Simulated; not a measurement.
# free-standing square Cr monolayer, spacing 2.867 A: which magnetic order is lowest

Aim: find out whether free-standing square Cr monolayer, spacing 2.867 A carries moments, and which collinear order costs least.

Method: PBE; plane-wave spin-polarised DFT, collinear, PAW, self-consistent single point; PAW set soft_1.

### 1. Set-up

The cell holds 1 atom: 1 Cr. Cell: a = 2.867 Å, b = 2.867 Å, c = 14.000 Å, α = 90.0°, β = 90.0°, γ = 90.0°. model lattice. Vacuum lies along c.

### 2. Start 1: ferro +

The density is converged from the given moments; the state reached depends on that start.

All moments start parallel, the simplest order.

Input file input.yaml:

```yaml
crystal:
  lattice:
    - [2.867, 0.0, 0.0]
    - [0.0, 2.867, 0.0]
    - [0.0, 0.0, 14.0]
  atoms:
    - { symbol: Cr, position: [0.0, 0.0, 0.5], spin: 2.5 }
magnetization:
  spin_polarized: true
kpoints:
  mp_grid: { grid: [12, 12, 1] }
hamiltonian:
  xc: pbe
  pseudopotentials: { kind: paw, paw: { folder: soft_1 } }
scf:
  occupations: { method: fermi_dirac, width: 0.05 }
  lower_state_search: "off"
checkpoint:
  write: ground.run
  compress: false
  write_wavefunctions: false
  write_every: 100000
```

On the command line:

```sh
> dft run input.yaml --threads 4 --pin off --max-ram 8192MiB --backend cpu --events-out ev --progress --plain --runs-dir out
```

Numbers of over 12 decimals in the logs are rounded to 6 here.

What it wrote:

```text
Engine: dft, aarch64-unknown-linux-gnu
Pseudopotentials: kind: paw
Pseudopotential: Cr, paw, valence charge 14, recommended cutoff 420 eV (normal), soft_1/Cr.paw
Functional definition: PBE
  parameter kappa = 0.804
  parameter beta = 0.066725
  exchange = pbe_x(kappa = kappa, mu = beta*pi^2/3)
  correlation = pbe_c(beta = beta)
Crystal: 1 atoms, lattice volume = 115.076 Å³
Basis set: ecut = 420 eV, 2235 PW (Γ)
Bands: 13, of which v1, the nominal top of the filled ones, is band 7 counted from 1 (6 counted from 0)
Symmetry: 16 space group operations
Space group: P4/mmm (ITA 123), of the structure as read, at distance tolerance 4.9e-5 Å
Magnetic group: BNS 123.339 (UNI 999), of the structure as read, at distance tolerance 4.9e-5 Å
k-points: 28 of 144
Non-local potential: Cr, projectors of the file, l = 0: 3, l = 1: 2, l = 2: 3, l = 3: 1
PAW form: soft (Blöchl's): semilocal exchange-correlation on the pseudo side does not see the compensation charge
PAW one-centre angular grid: Cr, 590 points (default); XC on 64 Gauss nodes
Initial density: superposition of atomic densities (neutral atoms: chi_scale 0, normalization atom)
Starting moments: Σ|m| = 2.5 μB on 1 of 1 site
Initial wavefunctions: pseudopotential atomic-orbital guess
Functional: x = pbe(κ = 0.804, μ = 0.219515), c = pbe(β = 0.066725)
SCF iter   1: F=—  HF=-3374.565408 eV  |F-HF|=—  |Δ(HF+E_count)|=         —  Δρ=3.04e-2 (↑2.40e-2 ↓3.04e-2)  dr2=2.83e0  dr2_m=1.97e-1  M=3.522 μB ∫|m|=3.524 μB  β_m=1.00  ethr=3.10e-3  ⟨swp⟩=5.7  Hψ=3935  notcnv=0
preconditioner: auto → LDOS  [metal: Δε(μ)=0.024 eV  Ē_g=4.390 eV  σ=0.050 eV  W_gap=0.12  n_scr=8 (ndim 8)  ℏωp=8.5 eV  f_vac=0.660  D(μ)=4.32/eV (n_scr^D=38)]
spin=Collinear: LDOS preconditioning applied to the charge; magnetization (m = ρ↑ − ρ↓) channel mixes plain (no charge-response kernel on spin).
SCF iter   2: F=—  HF=-3374.644391 eV  |F-HF|=—  |Δ(HF+E_count)|=   7.90e-2  Δρ=2.66e-2 (↑9.52e-3 ↓2.66e-2)  dr2=8.99e-1  dr2_m=2.45e-1  M=4.052 μB ∫|m|=4.055 μB  β_m=1.00  ethr=3.10e-3  ⟨swp⟩=2.4  Hψ=1737  notcnv=0  defer=34
SCF iter   3: F=—  HF=-3374.514706 eV  |F-HF|=—  |Δ(HF+E_count)|=   1.30e-1  Δρ=1.13e-2 (↑9.74e-3 ↓1.13e-2)  dr2=8.53e-2  dr2_m=9.46e-2  M=4.288 μB ∫|m|=4.292 μB  β_m=1.00  ethr=3.10e-3  ⟨swp⟩=2.2  Hψ=1147  notcnv=0  defer=34
SCF iter   4: F=—  HF=-3374.619209 eV  |F-HF|=—  |Δ(HF+E_count)|=   1.05e-1  Δρ=5.42e-3 (↑5.42e-3 ↓4.23e-3)  dr2=1.16e-2  dr2_m=1.91e-2  M=4.440 μB ∫|m|=4.444 μB  β_m=1.00  ethr=6.09e-4  ⟨swp⟩=2.1  Hψ=1300  notcnv=0  defer=34
SCF iter   5: F=—  HF=-3374.733674 eV  |F-HF|=—  |Δ(HF+E_count)|=   1.14e-1  Δρ=3.16e-3 (↑3.16e-3 ↓2.36e-3)  dr2=1.59e-3  dr2_m=7.32e-3  M=4.553 μB ∫|m|=4.556 μB  β_m=0.30  ethr=8.26e-5  ⟨swp⟩=2.6  Hψ=1300  notcnv=0  defer=34
Mixer restart at iter 5: flushing history
spin-set hold released at iteration 5 (site moments contracting): the magnetisation degrees of freedom join the quasi-Newton model from the next iteration; the mixer history was flushed
SCF iter   6: F=—  HF=-3374.805057 eV  |F-HF|=—  |Δ(HF+E_count)|=   7.14e-2  Δρ=4.86e-3 (↑4.86e-3 ↓2.83e-3)  dr2=7.17e-3  dr2_m=1.49e-2  M=4.621 μB ∫|m|=4.624 μB  β_m=0.58  ethr=1.13e-5  ⟨swp⟩=2.0  Hψ=1374  notcnv=0  defer=34
SCF iter   7: F=—  HF=-3374.891866 eV  |F-HF|=—  |Δ(HF+E_count)|=   8.68e-2  Δρ=2.70e-3 (↑2.70e-3 ↓2.11e-3)  dr2=3.02e-3  dr2_m=5.06e-3  M=4.814 μB ∫|m|=4.817 μB  β_m=0.70  ethr=1.13e-5  ⟨swp⟩=2.5  Hψ=1431  notcnv=0  defer=34
SCF iter   8: F=—  HF=-3374.902202 eV  |F-HF|=—  |Δ(HF+E_count)|=   1.03e-2  Δρ=3.32e-3 (↑3.32e-3 ↓1.28e-3)  dr2=8.75e-3  dr2_m=4.62e-3  M=4.907 μB ∫|m|=4.910 μB  β_m=0.85  ethr=1.13e-5  ⟨swp⟩=2.0  Hψ=1399  notcnv=0  defer=34
SCF iter   9: F=—  HF=-3374.904723 eV  |F-HF|=—  |Δ(HF+E_count)|=   2.52e-3  Δρ=8.98e-4 (↑8.98e-4 ↓7.00e-4)  dr2=1.84e-4  dr2_m=6.06e-4  M=4.965 μB ∫|m|=4.968 μB  β_m=0.92  ethr=1.13e-5  ⟨swp⟩=2.0  Hψ=1494  notcnv=0  defer=41
SCF iter  10: F=—  HF=-3374.905479 eV  |F-HF|=—  |Δ(HF+E_count)|=   7.56e-4  Δρ=4.43e-4 (↑4.43e-4 ↓2.34e-4)  dr2=1.65e-4  dr2_m=9.00e-5  M=4.963 μB ∫|m|=4.967 μB  β_m=0.92  ethr=1.31e-6  ⟨swp⟩=2.0  Hψ=1500  notcnv=0  defer=49
SCF iter  11: F=—  HF=-3374.905687 eV  |F-HF|=—  |Δ(HF+E_count)|=   2.08e-4  Δρ=1.10e-4 (↑1.10e-4 ↓9.85e-5)  dr2=8.98e-6  dr2_m=9.34e-6  M=4.973 μB ∫|m|=4.976 μB  β_m=0.96  ethr=1.18e-6  ⟨swp⟩=2.3  Hψ=927  notcnv=0  defer=49
SCF iter  12: F=—  HF=-3374.905722 eV  |F-HF|=—  |Δ(HF+E_count)|=   3.53e-5  Δρ=2.67e-5 (↑2.67e-5 ↓2.56e-5)  dr2=6.41e-7  dr2_m=4.77e-7  M=4.979 μB ∫|m|=4.982 μB  β_m=0.97  ethr=6.41e-8  ⟨swp⟩=2.1  Hψ=1009  notcnv=0  defer=49
iter 13 met the thresholds in force, and the SCF goes on: an eigenvalue changes by 2.50 meV, over its tolerance of 0.50 meV (output.eigenvalues, Limitations)
SCF iter  13: F=-3374.905727 eV  HF=-3374.905727 eV  |F-HF|=1.51e-7  |Δ(HF+E_count)|=   4.62e-6  Δρ=5.33e-6 (↑4.50e-6 ↓5.33e-6)  dr2=1.48e-8  dr2_m=2.12e-8  M=4.981 μB ∫|m|=4.984 μB  β_m=0.99  ethr=7.14e-10  ⟨swp⟩=1.0  Hψ=2084  notcnv=0
SCF iter  14: F=-3374.905727 eV  HF=-3374.905727 eV  |F-HF|=4.80e-9  |Δ(HF+E_count)|=   2.57e-7  Δρ=1.65e-6 (↑1.65e-6 ↓1.26e-6)  dr2=8.37e-10  dr2_m=2.02e-9  M=4.981 μB ∫|m|=4.984 μB  ethr=1.05e-10  ⟨swp⟩=1.0  Hψ=2059  notcnv=0
SCF 1 converged in 14 iterations: F = -3374.905727 eV  dr2 = 8.37e-10
  greatest PAW one-centre occupation: 1.000 electrons in one spin orbital (limit 2), on the Cr atom at site 0 (counted from 0), in its partial waves of l = 0
SCF converged after 14 iterations
an eigenvalue changed by more than its tolerance at an iteration that met the thresholds in force, so the SCF went on 1 time: the last check found none over its tolerance
Magnetization: 4.9812 μB (9.4906 up, 4.5094 down)
Absolute magnetization: 4.9844 μB (∫|ρ↑−ρ↓|, with the PAW one-centre terms)
Spin contamination: 0.0018 ħ² per cell (⟨S²⟩ above its minimum at these occupations)
Per-site moments (μB) at R_I (Å): [(4.217476, 1.1826375)]
Free energy (F): -3374.905727 eV
Harris-Foulkes:  -3374.905727 eV  (|F-HF|=4.80e-9)
Internal energy: -3374.894776 eV  (E = F + TS)
E sigma→0 (E₀):  -3374.900252 eV
Entropy (-TS):   -0.010951 eV (-10.951 meV/atom)
Fermi energy:    -1.402005 eV
--- Per-component energies (eV) ---
  E_band       = -417.732943
  E_kinetic    = 298.893486
  E_local      = -5626.096167  (includes V_loc(G=0)·N_el)
  E_nonlocal   = 53.485045
  E_hartree    = 2640.578823
  E_xc         = -111.128387
  E_vxc        = -141.019381  (∫ρ·V_xc dr)
  E_paw        = -1227.856469  (= ΣΔE_a)
  E_vpaw       = -284.153016  (= ΣTr[D̂ρ^β])
  E_aug_tail   = 0.000785  (compensation charges beyond the density's cutoff)
  E_ewald      = 597.228109
  E_smearing   = -0.010951  (= −TS)
  E_closure    = 0.000000  (closes the sum)
  Σ components = -3374.905727   (vs F -3374.905727, Δ=0.00e0)
```

Elapsed: 1.8 s, on 4 threads of Arm Neoverse V1, shared host; peak memory 0.35 GiB; 6.4 s of CPU time.

Site moment by atom:

| atom | site moment (μB) |
| --- | --- |
| Cr1 | 4.22 |

The run ends ferromagnetic, with moments up to 4.22 μB.

### 3. Start 2: antiferro q=(1/2,1/2,0) +−

Wavevectors q are in fractions of the reciprocal vectors of the first cell as typed.

Now an order with opposed moments, at the same cutoff and smearing.

This order needs a doubled cell of 2 atoms.

input.yaml, the sections that differ from step 2:

```yaml
crystal:
  lattice:
    - [5.734, 0.0, 0.0]
    - [2.867, 2.867, 0.0]
    - [0.0, 0.0, 14.0]
  atoms:
    - { symbol: Cr, position: [0.0, 0.0, 0.5], spin: 2.5 }
    - { symbol: Cr, position: [0.5, 0.0, 0.5], spin: -2.5 }
kpoints:
  mp_grid: { grid: [6, 12, 1] }
# magnetization, hamiltonian, scf, checkpoint: as in step 2
```

What it wrote:

```text
[...]
Crystal: 2 atoms, lattice volume = 230.151 Å³
Basis set: ecut = 420 eV, 4503 PW (Γ)
Bands: 21, of which v1, the nominal top of the filled ones, is band 14 counted from 1 (13 counted from 0)
Symmetry: 16 space group operations
[...]
k-points: 16 of 72
[...]
Starting moments: Σ|m| = 5 μB on 2 of 2 sites
Starting magnetic order: antiferromagnet; a translation exchanges its spin sublattices: spin-degenerate at every k-point
[...]
SCF iter   1: F=—  HF=-6749.955782 eV  |F-HF|=—  |Δ(HF+E_count)|=         —  Δρ=2.62e-2 (↑2.62e-2 ↓2.62e-2)  dr2=4.63e0  dr2_m=4.54e-1  M=0.000 μB ∫|m|=6.497 μB  β_m=1.00  ethr=3.10e-3  ⟨swp⟩=6.1  Hψ=1635  notcnv=0
[...]
SCF iter  11: F=-6750.697157 eV  HF=-6750.697157 eV  |F-HF|=1.02e-8  |Δ(HF+E_count)|=   1.20e-6  Δρ=3.93e-6 (↑3.93e-6 ↓3.93e-6)  dr2=5.04e-8  dr2_m=1.63e-8  M=0.000 μB ∫|m|=8.597 μB  ethr=3.57e-10  ⟨swp⟩=1.0  Hψ=813  notcnv=0
SCF 1 converged in 11 iterations: F = -6750.697157 eV  dr2 = 5.04e-8
[...]
SCF converged after 11 iterations
Magnetization: 0.0000 μB (14.0000 up, 14.0000 down)
Absolute magnetization: 8.5973 μB (∫|ρ↑−ρ↓|)
[...]
Per-site moments (μB) at R_I (Å): [(3.915489, 1.1826375), (-3.915489, 1.1826375)]
Free energy (F): -6750.697157 eV
[...]
Internal energy: -6750.686442 eV  (E = F + TS)
E sigma→0 (E₀):  -6750.691799 eV
Entropy (-TS):   -0.010715 eV (-5.358 meV/atom)
Fermi energy:    -1.755271 eV
[...]
```

Wall time 1.4 s (4 threads); peak memory 0.53 GiB.

Site moment by atom:

| atom | site moment (μB) |
| --- | --- |
| Cr1 | 3.92 |
| Cr2 | -3.92 |

The run ends antiferromagnetic, with moments up to 3.92 μB, 443 meV an atom below the first run in free energy.

### 4. Order 3, typed as antiferro q=(0,1/2,0) +−

The density is converged from the given moments; the state reached depends on that start.

This order needs a doubled cell of 2 atoms.

This run holds the same structure in another cell (a 5.734 → 2.867 Å, b 4.055 → 5.734 Å, γ 45.0 → 90.0°).

input.yaml, the sections that differ from step 3:

```yaml
crystal:
  lattice:
    - [2.867, 0.0, 0.0]
    - [0.0, 5.734, 0.0]
    - [0.0, 0.0, 14.0]
  atoms:
    - { symbol: Cr, position: [0.0, 0.0, 0.5], spin: 2.5 }
    - { symbol: Cr, position: [0.0, 0.5, 0.5], spin: -2.5 }
kpoints:
  mp_grid: { grid: [12, 6, 1] }
# magnetization, hamiltonian, scf, checkpoint: as in step 3
```

What it wrote:

```text
[...]
Crystal: 2 atoms, lattice volume = 230.151 Å³
Basis set: ecut = 420 eV, 4505 PW (Γ)
Bands: 21, of which v1, the nominal top of the filled ones, is band 14 counted from 1 (13 counted from 0)
Symmetry: 8 space group operations
[...]
k-points: 28 of 72
[...]
Starting moments: Σ|m| = 5 μB on 2 of 2 sites
[...]
SCF converged after 12 iterations
Magnetization: 0.0000 μB (14.0000 up, 14.0000 down)
Absolute magnetization: 9.3769 μB (∫|ρ↑−ρ↓|)
[...]
Per-site moments (μB) at R_I (Å): [(4.085513, 1.1826375), (-4.085513, 1.1826375)]
Free energy (F): -6750.475192 eV
[...]
Internal energy: -6750.454917 eV  (E = F + TS)
E sigma→0 (E₀):  -6750.465054 eV
Entropy (-TS):   -0.020275 eV (-10.138 meV/atom)
Fermi energy:    -1.496392 eV
[...]
```

It took 2.2 s on 4 threads; peak memory 0.57 GiB.

Site moment by atom:

| atom | site moment (μB) |
| --- | --- |
| Cr1 | 4.09 |
| Cr2 | -4.09 |

The run ends antiferromagnetic, with moments up to 4.09 μB, 332 meV an atom below the first run in free energy.

### 5. The states side by side

Lowest of the starts tried; no proof of the ground state. Ranking, by row:

| typed order | final state | order kept | energy over the lowest (meV an atom) | energy (meV a magnetic atom) | largest moment (μB) | net moment (μB a cell) | atoms |
| --- | --- | --- | --- | --- | --- | --- | --- |
| antiferro q=(1/2,1/2,0) +- | antiferromagnetic | yes | 0 | 0 | 3.915 | 0 | 2 |
| antiferro q=(0,1/2,0) +- | antiferromagnetic | yes | 111 | 111 | 4.086 | 0 | 2 |
| ferro + | ferromagnetic | yes | 442.9 | 442.9 | 4.217 | 4.981 | 1 |

### 6. Against a Heisenberg model

Couplings from a run on the lowest state (constrained moments), the nearest shells, then any above a tenth of the largest J:

| pair | distance (Å) | mean J (meV) | range within the shell (meV) |
| --- | --- | --- | --- |
| Cr–Cr | 2.87 | -45.5 | 0 |
| Cr–Cr | 4.05 | -10.3 | 0 |

With E = −Σ J e·e over ordered pairs, summed pair by pair out to 5.73 Å, the orders cost (meV a magnetic atom):

| typed order | self-consistent | from the couplings |
| --- | --- | --- |
| antiferro q=(1/2,1/2,0) +- | 0.0 | 0.0 |
| antiferro q=(0,1/2,0) +- | 111.0 | 99.6 |
| ferro + | 442.9 | 364.1 |

### 7. Outcome

```
lowest state found                : antiferromagnetic (typed antiferro q=(1/2,1/2,0) +−)
largest site moment in that state : 3.92 μB
net moment a cell in that state   : 0 μB
next state                        : antiferromagnetic, 111 meV a magnetic atom higher
```

**Reading.** Of the runs that finished, the antiferromagnetic state from the start «antiferro q=(1/2,1/2,0) +−» lies lowest, with moments up to 3.92 μB, 111 meV a magnetic atom below the next, another antiferromagnetic state. The couplings rank the orders as the self-consistent runs do; the largest miss is 78.8 meV, on an order at 443 meV.

Caveats: Only free energies at a smearing of 0.05 eV are compared; with states at the Fermi level the differences shift at zero width. Only 3 distinct end states were reached, which is no proof of the ground state: further patterns and wavevectors are not in the ranking. The program's own search for lower states was off in the run that this rests on.

[Logs and program files are shortened in this print: banners, set-up blocks, solver, clock and traceback lines can be left out without a mark of their own.]

[Logs are printed without paths, hosts, clocks, repeated set-up lines and the standing remarks that a program may print on its own settings, such as how far it seeks lower states.]

[Hosts, paths, dates, database ids (printed as entryN), source tags and the programs' standing remarks are cut or masked in the printed files.]

[Where a cell is said to come from a database of computed structures, the database is the Materials Project.]
